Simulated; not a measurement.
# InAs monolayer: optical mode 2 E to A' single part against strain, fitted and tested on a withheld row

System: InAs monolayer, 1 In and 1 As in the cell.

Method: DFT PBE, scalar-relativistic, plane waves, PAW; PAW set soft_1. Settings shared by all rows: cutoff 420 eV, 9×9×1 k-mesh. The width is clamped, so the contraction across the strain that a free sheet shows is left out. These are harmonic frequencies at zero temperature: anharmonic shifts, linewidths and thermal expansion are left out. The starting cell was built on a prototype and not taken from a measurement. Only the zone centre was solved, so an instability at another wavevector cannot show here. In a sheet the LO-TO splitting vanishes at the zone centre, so no such term is missing here.

Optical modes are counted from below at rest and tracked from member to member by their patterns, and modes that stay within 0.3 cm⁻¹ of each other stand once; the cell is clamped and the atoms are relaxed.

The table, with one value held back:

```
strain (%)  optical mode 2 E to A' single part (cm⁻¹)
        -3                                     231.82
        -2                                     229.05
        -1                                     225.95
         0                                     222.48
         1                                     218.77
         2                                     214.73
         3                                     210.40
         4                                          ?
         5                                     200.99
```

Q: Fit the rows given and predict the optical mode 2 E to A' single part at strain = 4 %.

**Law.** A mode that keeps its pattern shifts smoothly with strain, linearly at first; a cubic holds the slope and its change. In symbols, ω = c0 + c1 x + c2 x² + c3 x³, x in %, with optical mode 2 E to A' single part in cm⁻¹.

**Fit.** Least squares on 8 rows gives c0 = 222.503, c1 = -3.5911, c2 = -0.15441 and c3 = 0.0024149.

```
strain (%)  computed      fit  computed − fit
        -3    231.82  231.821          -0.001
        -2    229.05  229.048           0.002
        -1    225.95  225.937           0.013
         0    222.48  222.503          -0.023
         1    218.77  218.760           0.010
         2    214.73  214.722           0.008
         3    210.40  210.405          -0.005
         5    200.99  200.989           0.001
```

At zero strain the mode shifts by -3.59 cm⁻¹, or -1.61 %, for each percent of strain.

**Prediction.** At strain = 4 % the law predicts 205.823 cm⁻¹. The computed value is 205.81 cm⁻¹, 0.013 below the prediction (under 0.1 % of it). The row lies between fitted rows, so this is an interpolation. The miss is about equal to the rms residual of the fit, 0.011.

Measured cost of this study's runs, whether or not they are used above (PBE, InAs, 2 atoms, k-mesh 9×9×1, cutoff 420 eV), all on 8 threads of Intel Xeon Platinum 8581C at 2.30GHz (Emerald Rapids), shared host:

| run | runs | wall time |
| --- | --- | --- |
| cell relaxation | 2 | 4.1 to 4.3 s each |
| DFPT phonons | 9 | 11 to 14 s each |
| relaxation of atoms | 8 | 5.9 to 6.5 s each |

[Logs are printed without paths, hosts, clocks, repeated set-up lines and the standing remarks that a program may print on its own settings, such as how far it seeks lower states.]

[Hosts, paths, dates, database ids (printed as entryN), source tags and the programs' standing remarks are cut or masked in the printed files.]
